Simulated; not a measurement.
# Simulated STM of Cu(110)-(1x3) missing row, part 2 of 2

What would an STM show on Cu(110)-(1x3) missing row at several biases?

Plane-wave DFT, PBEsol, built-in PAW (the session's first sound run).

So far, work function, upper face (eV): step 2 (relaxation) 4.64.

### Step 3. Images and spectra (continued)

Band density in the ca plane at fractional y = 0.000, with atoms of Cu within 0.2 Å of it.

Ten steps, logarithmic in the rise over the least value, from '0' (0.00 × 1e-1 Å⁻³) to '9' (8.24 × 1e-1 Å⁻³), each cell a mean:
```
00000000000012346863124785312687532100000000
00000000000001233321112232111233321100000000
00000000000001122221111111112222211000000000
00000000000000111222221111222222110000000000
00000000000000112221112222222221100000000000
00000000000001122221112222222111000000000000
00000000000001234542112454221110000000000000
00000000000011347973113797321110000000000000
00000000000001346862113686321110000000000000
00000000000001233331112332221111000000000000
00000000000001122221112222222211000000000000
00000000000000111221222111222221100000000000
00000000000000112221111111122222210000000000
00000000000001222221111221111223221000000000
00000000000011345542123453212455432100000000
00000000000012357973125997313798542100000000
00000000000012346863125786312587532100000000
00000000000001233321112332111233321100000000
00000000000001122221112222111222211000000000
00000000000000112222222111122222111000000000
00000000000000112221122111112222211000000000
00000000000001222221112222111122221000000000
00000000000011234542123453211355432100000000
00000000000012357974125997313798542100000000
```
Columns run along c (16.0 Å, from fractional 0.11 to 0.83 of the cell), rows up along a (10.8 Å). Atoms in or near the plane, at fractional coordinates: Cu at (0.38, 0.00), Cu at (0.38, 0.33), Cu at (0.38, 0.67), Cu at (0.50, 0.00), Cu at (0.50, 0.33), Cu at (0.50, 0.67), Cu at (0.60, 0.00), Cu at (0.60, 0.33).

By hand: a state at energy E under a flat barrier decays with κ = 0.512 √(barrier in eV) Å⁻¹. For the window at +0.05 V the mean barrier is 4.63 − (+0.03) = 4.61 eV, so κ = 1.10 Å⁻¹ for states at the zone centre; the fit gives 1.26 Å⁻¹. It is larger, as for states with momentum along the surface, which decay faster.

Over the biases and setpoints the corrugation runs from 0.71 to 1.6 Å.

### Step 4. Another functional: hamiltonian.xc = "rpbe"

This step: plane-wave DFT, RPBE, built-in PAW; Tersoff-Hamann images, but for the change named below.

The geometry is kept and the functional is RPBE; other changes against the main runs: but for the change named below files.

File input.yaml:

```yaml
crystal:
  lattice:
    - [10.83, 0.0, 0.0]
    - [0.0, 2.5526554801, 0.0]
    - [0.0, 0.0, 22.1053109602]
  atoms:
    - { symbol: Cu, position: [1.7e-09, 0.0, 0.384522978] }
    - { symbol: Cu, position: [0.3333333317, 0.0, 0.384522978] }
    - { symbol: Cu, position: [0.6666666667, 0.0, 0.384522978] }
    - { symbol: Cu, position: [0.1666666667, 0.5, 0.442261489] }
    - { symbol: Cu, position: [0.5000000017, 0.5, 0.442261489] }
    - { symbol: Cu, position: [0.8333333317, 0.5, 0.442261489] }
    - { symbol: Cu, position: [0.000108517, 0.0, 0.4962553378] }
    - { symbol: Cu, position: [0.3332248163, 0.0, 0.4962553378] }
    - { symbol: Cu, position: [0.6666666667, 0.0, 0.4998938379] }
    - { symbol: Cu, position: [0.1666666667, 0.5, 0.5558588557] }
    - { symbol: Cu, position: [0.5010305567, 0.5, 0.5539698727] }
    - { symbol: Cu, position: [0.8323027766, 0.5, 0.5539698727] }
    - { symbol: Cu, position: [-0.0013819272, 0.0, 0.6046997292] }
    - { symbol: Cu, position: [0.3347152605, 0.0, 0.6046997292] }
kpoints:
  mp_grid: { grid: [6, 24, 1] }
hamiltonian:
  xc: rpbe
scf:
  occupations: { method: fermi_dirac, width: 0.05 }
  convergence: { dr2_threshold: 1.0e-09 }
  n_extra_bands: 28
efield:
  axis: 3
  dipole_correction: true
  ramp_position: 0.97
  ramp_width: 0.06
output:
  band_densities: [{ e_range: [-0.4, 0] }, { e_range: [0, 0.4] }]
  write_potential: true
  write_density: true
  volumetric_format: npy
```

On the command line:

```bash
> dft run input.yaml --threads 4 --pin off --max-ram 12288MiB --backend cpu --events-out ev --progress --plain --runs-dir out
```

Run time: 5 min. Hardware: 4 threads of Arm Neoverse V2, shared host; peak memory 5.7 GiB; 20 min of CPU time.

This step gave:

| Item | Value |
| --- | --- |
| energy at zero smearing | -92820.1630 eV |
| work function, upper face | 4.355 eV |
| work function, lower face | 4.202 eV |
| dipole along the normal | -0.02338 e·Å |
| decay constant at -0.4 V | 1.191 Å⁻¹ |
| decay constant at +0.4 V | 1.204 Å⁻¹ |
| step between the vacuum levels | 0.1531 eV |

Tip height over the top atom over a1 and a2. Constant current at the density 2.002e-05 e/Å^3, sample bias -0.4 V.

Values in Å, 12 rows by 16 columns, each cell a mean:
```
3.65 3.59 3.53 3.53 3.59 3.65 3.65 3.56 3.41 3.18 3.01 3.01 3.19 3.40 3.57 3.65
3.65 3.59 3.53 3.53 3.59 3.65 3.65 3.56 3.41 3.18 3.01 3.01 3.19 3.40 3.57 3.65
3.64 3.59 3.52 3.53 3.59 3.65 3.65 3.56 3.41 3.18 3.01 3.01 3.19 3.40 3.57 3.64
3.64 3.59 3.52 3.52 3.59 3.64 3.64 3.55 3.40 3.18 3.01 3.01 3.19 3.40 3.56 3.64
3.64 3.58 3.52 3.52 3.58 3.64 3.64 3.55 3.40 3.17 3.01 3.01 3.19 3.40 3.56 3.64
3.64 3.58 3.52 3.52 3.58 3.64 3.64 3.55 3.40 3.17 3.01 3.01 3.19 3.40 3.56 3.64
3.64 3.58 3.52 3.52 3.58 3.64 3.64 3.55 3.40 3.17 3.01 3.01 3.19 3.40 3.56 3.64
3.64 3.59 3.52 3.52 3.59 3.64 3.64 3.55 3.40 3.18 3.01 3.01 3.19 3.40 3.56 3.64
3.64 3.59 3.52 3.53 3.59 3.65 3.64 3.55 3.41 3.18 3.01 3.01 3.19 3.40 3.57 3.64
3.65 3.59 3.53 3.53 3.59 3.65 3.65 3.56 3.41 3.18 3.01 3.01 3.19 3.40 3.57 3.64
3.65 3.59 3.53 3.53 3.59 3.65 3.65 3.56 3.41 3.18 3.01 3.01 3.19 3.40 3.57 3.65
3.65 3.60 3.53 3.53 3.59 3.65 3.65 3.56 3.41 3.18 3.01 3.01 3.19 3.40 3.57 3.65
```
Columns: a1 from 0 to 0.96; rows upwards: a2 from 0 to 0.944.

Tip height over the top atom over a1 and a2. Constant current at the density 1.537e-05 e/Å^3, sample bias +0.4 V.

Values in Å, 12 rows by 16 columns, each cell a mean:
```
3.65 3.60 3.54 3.54 3.60 3.65 3.66 3.57 3.41 3.13 2.89 2.89 3.15 3.40 3.58 3.65
3.65 3.60 3.54 3.54 3.60 3.65 3.66 3.57 3.41 3.13 2.89 2.89 3.15 3.40 3.58 3.65
3.65 3.60 3.54 3.54 3.60 3.65 3.65 3.57 3.40 3.12 2.89 2.89 3.14 3.40 3.58 3.65
3.65 3.59 3.53 3.54 3.59 3.65 3.65 3.56 3.40 3.12 2.89 2.89 3.14 3.40 3.58 3.65
3.65 3.59 3.53 3.53 3.59 3.65 3.65 3.56 3.40 3.12 2.89 2.89 3.14 3.39 3.57 3.65
3.64 3.59 3.53 3.53 3.59 3.65 3.65 3.56 3.40 3.12 2.89 2.89 3.14 3.39 3.57 3.65
3.64 3.59 3.53 3.53 3.59 3.65 3.65 3.56 3.40 3.12 2.89 2.89 3.14 3.39 3.57 3.65
3.65 3.59 3.53 3.53 3.59 3.65 3.65 3.56 3.40 3.12 2.89 2.89 3.14 3.40 3.57 3.65
3.65 3.60 3.53 3.54 3.59 3.65 3.65 3.57 3.40 3.12 2.89 2.89 3.14 3.40 3.58 3.65
3.65 3.60 3.54 3.54 3.60 3.65 3.65 3.57 3.41 3.13 2.89 2.89 3.14 3.40 3.58 3.65
3.65 3.60 3.54 3.54 3.60 3.65 3.66 3.57 3.41 3.13 2.89 2.89 3.15 3.40 3.58 3.65
3.65 3.60 3.54 3.54 3.60 3.65 3.66 3.57 3.41 3.13 2.89 2.89 3.15 3.40 3.58 3.65
```
Columns: a1 from 0 to 0.96; rows upwards: a2 from 0 to 0.944.

The work function comes to 4.36 eV, -0.28 eV from the first level.

### Step 5. Another functional: hamiltonian.xc = "pbe"

This step: plane-wave DFT, PBE, built-in PAW; Tersoff-Hamann images, but for the change named below.

The geometry is kept and the functional is PBE; other changes against the main runs: but for the change named below files.

input.yaml, as its differences from that of step 4:

```diff
@@ -23,3 +23,3 @@
 hamiltonian:
-  xc: rpbe
+  xc: pbe
 scf:
```

Run time: 4.6 min. Hardware: 4 threads; peak memory 5.7 GiB; 18 min of CPU time.

This step gave:

- energy at zero smearing: -92746.8534 eV
- work function, upper face: 4.526 eV
- work function, lower face: 4.379 eV
- dipole along the normal: -0.02236 e·Å
- decay constant at -0.4 V: 1.219 Å⁻¹
- decay constant at +0.4 V: 1.228 Å⁻¹
- step between the vacuum levels: 0.1463 eV

Tip height over the top atom over a1 and a2. Constant current at the density 1.789e-05 e/Å^3, sample bias -0.4 V.

Ten even steps from '0' (2.95 Å) to '9' (3.66 Å):
```
9998888999987531001356899
9998888999987531001356899
9998888999987531001356899
9988888999987531001356899
9988788999987531001356899
9988788999987531001356899
9988788999987531001356899
9988788999987531001356899
9988788999987531001356899
9988788999987531001356899
9988788999987531001356899
9988788999987531001356899
9988788999987531001356899
9988888999987531001356899
9998888999987531001356899
9998888999987531001356899
9998888999987531001356899
9998888999987531001356899
```
Columns: a1 from 0 to 0.96; rows upwards: a2 from 0 to 0.944.

Tip height over the top atom over a1 and a2. Constant current at the density 1.277e-05 e/Å^3, sample bias +0.4 V.

Ten even steps from '_' (2.84 Å) to '@' (3.66 Å):
```
@@@@@@%%%%%%%%@@@@@@@@@@%%**==::____..--++##%%@@@@
@@@@@@%%%%%%%%@@@@@@@@@@%%**==::____..--++##%%@@@@
@@@@@@%%%%%%%%@@@@@@@@@@%%**==::____..--++##%%@@@@
@@@@@@%%%%%%%%@@@@@@@@@@%%**==::____..--++##%%@@@@
@@@@@@%%%%%%%%@@@@@@@@@@%%**==::____..--++##%%@@@@
@@@@@@%%%%%%%%@@@@@@@@@@%%**==::____..--++##%%@@@@
@@@@@@%%%%%%%%@@@@@@@@@@%%**==::____..--++##%%@@@@
@@@@%%%%%%%%%%@@@@@@@@@@##**==::____..--++##%%@@@@
@@@@%%%%%%%%%%@@@@@@@@@@##**==::____..--++##%%@@@@
@@@@%%%%%%%%%%@@@@@@@@@@##**==::____..--++##%%@@@@
@@@@@@%%%%%%%%@@@@@@@@@@%%**==::____..--++##%%@@@@
@@@@@@%%%%%%%%@@@@@@@@@@%%**==::____..--++##%%@@@@
@@@@@@%%%%%%%%@@@@@@@@@@%%**==::____..--++##%%@@@@
@@@@@@%%%%%%%%@@@@@@@@@@%%**==::____..--++##%%@@@@
@@@@@@%%%%%%%%@@@@@@@@@@%%**==::____..--++##%%@@@@
@@@@@@%%%%%%%%@@@@@@@@@@%%**==::____..--++##%%@@@@
@@@@@@%%%%%%%%@@@@@@@@@@%%**==::____..--++##%%@@@@
@@@@@@%%%%%%%%@@@@@@@@@@%%**==::____..--++##%%@@@@
```
Columns: a1 from 0 to 0.96; rows upwards: a2 from 0 to 0.944.

The work function comes to 4.53 eV, -0.11 eV from the first level.

### Step 6. Varying the input

This step: plane-wave DFT, PBEsol, built-in PAW; Tersoff-Hamann images.

A run with a changed input: it repeats the earlier run that gave the images with kpoints.mp_grid.grid from [6, 24, 1] to [2, 6, 1]; its output block differs too.

input.yaml, as its differences from that of step 5:

```diff
@@ -21,5 +21,5 @@
 kpoints:
-  mp_grid: { grid: [6, 24, 1] }
+  mp_grid: { grid: [2, 6, 1] }
 hamiltonian:
-  xc: pbe
+  xc: pbesol
 scf:
```

Run time: 41 s. Hardware: 4 threads; peak memory 2.2 GiB.

```csv
quantity,this run,earlier run,difference
"work function, upper face (eV)",4.557,4.634,-0.076
"work function, lower face (eV)",4.406,4.482,-0.077
dipole along the normal (e·Å),-0.02316,-0.02310,-5.4e-5
decay constant at -0.4 V (Å⁻¹),1.280,1.233,0.047
"corrugation at -0.4 V, setpoint from 3.5 Å (Å)",1.543,0.7132,0.83
decay constant at +0.4 V (Å⁻¹),1.212,1.247,-0.035
"corrugation at +0.4 V, setpoint from 3.5 Å (Å)",0.7250,0.8527,-0.13
```

What moves beyond 0.01 in its unit (for the dipole 0.5 % and 5e-5 e·Å, for corrugations under 0.1 Å a tenth of their size): corrugation at -0.4 V, setpoint from 3.5 Å (+0.829 Å), corrugation at +0.4 V, setpoint from 3.5 Å (-0.128 Å), work function, lower face (-0.0766 eV), work function, upper face (-0.0762 eV) and decay constant at -0.4 V (+0.047 Å⁻¹), among others.

The change shows in the results, which are not taken further.

### Step 7. The same run with other settings: accuracy = "medium"

Another changed input: it repeats the earlier run that gave the images with accuracy to medium; its output block differs too.

input.yaml, as its differences from that of step 6:

```diff
@@ -21,3 +21,3 @@
 kpoints:
-  mp_grid: { grid: [2, 6, 1] }
+  mp_grid: { grid: [6, 24, 1] }
 hamiltonian:
@@ -38 +38,2 @@
   volumetric_format: npy
+accuracy: medium
```

The job ended after 5.1 min (4 threads; peak memory 5.7 GiB).

Numbers from this step:

| Property | Result |
| --- | --- |
| energy at zero smearing | -92235.9550 eV |
| work function, upper face | 4.634 eV |
| work function, lower face | 4.482 eV |
| dipole along the normal | -0.02310 e·Å |
| decay constant at -0.4 V | 1.233 Å⁻¹ |
| decay constant at +0.4 V | 1.247 Å⁻¹ |
| step between the vacuum levels | 0.1512 eV |

Tip height over the top atom over a1 and a2. Constant current at the density 1.539e-05 e/Å^3, sample bias -0.4 V.

Ten even steps from '0' (2.96 Å) to '9' (3.66 Å):
```
9998888999987531001357899
9998888999987531001356899
9988888999987531001356899
9988888999987531001356899
9988788999987531001356899
9988788999987531001356899
9988788999987531001356899
9988788999987531001356899
9988788999987531001356899
9988788999987531001356899
9988788999987531001356899
9988788999987531001356899
9988788999987531001356899
9988888999987531001356899
9988888999987531001356899
9998888999987531001356899
9998888999987531001357899
9998888999987531001357899
```
Columns: a1 from 0 to 0.96; rows upwards: a2 from 0 to 0.944.

Tip height over the top atom over a1 and a2. Constant current at the density 1.182e-05 e/Å^3, sample bias +0.4 V.

Values in Å, 12 rows by 16 columns, each cell a mean:
```
3.65 3.60 3.55 3.55 3.60 3.65 3.65 3.56 3.40 3.12 2.88 2.88 3.14 3.39 3.57 3.65
3.65 3.60 3.55 3.55 3.60 3.65 3.65 3.56 3.40 3.12 2.88 2.88 3.14 3.39 3.57 3.65
3.65 3.60 3.54 3.55 3.60 3.65 3.65 3.56 3.40 3.12 2.88 2.88 3.13 3.39 3.57 3.65
3.65 3.60 3.54 3.55 3.60 3.65 3.65 3.56 3.39 3.11 2.88 2.88 3.13 3.39 3.57 3.65
3.65 3.60 3.54 3.54 3.60 3.65 3.65 3.56 3.39 3.11 2.88 2.88 3.13 3.39 3.57 3.64
3.64 3.60 3.54 3.54 3.59 3.65 3.65 3.55 3.39 3.11 2.88 2.88 3.13 3.39 3.57 3.64
3.64 3.60 3.54 3.54 3.60 3.65 3.65 3.55 3.39 3.11 2.88 2.88 3.13 3.39 3.57 3.64
3.65 3.60 3.54 3.54 3.60 3.65 3.65 3.56 3.39 3.11 2.88 2.88 3.13 3.39 3.57 3.64
3.65 3.60 3.54 3.55 3.60 3.65 3.65 3.56 3.40 3.12 2.88 2.88 3.13 3.39 3.57 3.65
3.65 3.60 3.55 3.55 3.60 3.65 3.65 3.56 3.40 3.12 2.88 2.88 3.14 3.39 3.57 3.65
3.65 3.60 3.55 3.55 3.60 3.65 3.65 3.56 3.40 3.12 2.88 2.88 3.14 3.39 3.57 3.65
3.65 3.60 3.55 3.55 3.60 3.65 3.65 3.56 3.40 3.12 2.88 2.88 3.14 3.39 3.57 3.65
```
Columns: a1 from 0 to 0.96; rows upwards: a2 from 0 to 0.944.

```csv
quantity,this run,earlier run,difference
"work function, upper face (eV)",4.634,4.634,-1.2e-12
"work function, lower face (eV)",4.482,4.482,5.6e-13
dipole along the normal (e·Å),-0.02310,-0.02310,2.7e-13
decay constant at -0.4 V (Å⁻¹),1.233,1.233,-6.7e-13
"corrugation at -0.4 V, setpoint from 3.5 Å (Å)",0.7132,0.7132,4.6e-13
decay constant at +0.4 V (Å⁻¹),1.247,1.247,-1.5e-11
"corrugation at +0.4 V, setpoint from 3.5 Å (Å)",0.8527,0.8527,-1.3e-11
```

Nothing in the table moves by 0.01 in its unit (for the dipole 0.5 % and 5e-5 e·Å).

### Step 8. Results

```yaml
work_function: 4.63 eV
filled_states_sample_bias_minus_0p05_v_setpoint_the_mean_density_at_3p5_a: corrugation 1.1 Å, highest 0.7 Å off the nearest upper atom (Cu)
filled_states_sample_bias_minus_0p4_v_setpoint_the_mean_density_at_3p5_a: corrugation 0.71 Å, highest over Cu
filled_states_sample_bias_minus_1p2_v_setpoint_the_mean_density_at_3p5_a: corrugation 1.0 Å, highest over Cu
empty_states_sample_bias_plus_0p05_v_setpoint_the_mean_density_at_3p5_a: corrugation 1.6 Å, highest over Cu
empty_states_sample_bias_plus_0p4_v_setpoint_the_mean_density_at_3p5_a: corrugation 0.85 Å, highest over Cu
empty_states_sample_bias_plus_1p2_v_setpoint_the_mean_density_at_3p5_a: corrugation 1.4 Å, highest over Cu
```

In words: The bright spots lie over a point to the side of Cu or, by bias and height, over Cu in the filled states and over Cu in the empty states, with corrugations from 0.71 to 1.6 Å. Between 3 and 5 Å the density falls as exp(−2κz) with κ from 1.01 to 1.26 Å⁻¹, so the current drops by a factor of 7.5 to 12 per ångström. Windows of 0.1 eV or less hold few states of the mesh, so their images are sensitive to sampling. The Tersoff-Hamann model takes an s-wave tip and leaves out forces between tip and sample. The in-plane cell was held at the value typed in, not relaxed.

[Logs are printed without paths, hosts, clocks, repeated set-up lines and the standing remarks that a program may print on its own settings, such as how far it seeks lower states.]

[Hosts, paths, dates, database ids (printed as entryN), source tags and the programs' standing remarks are cut or masked in the printed files.]
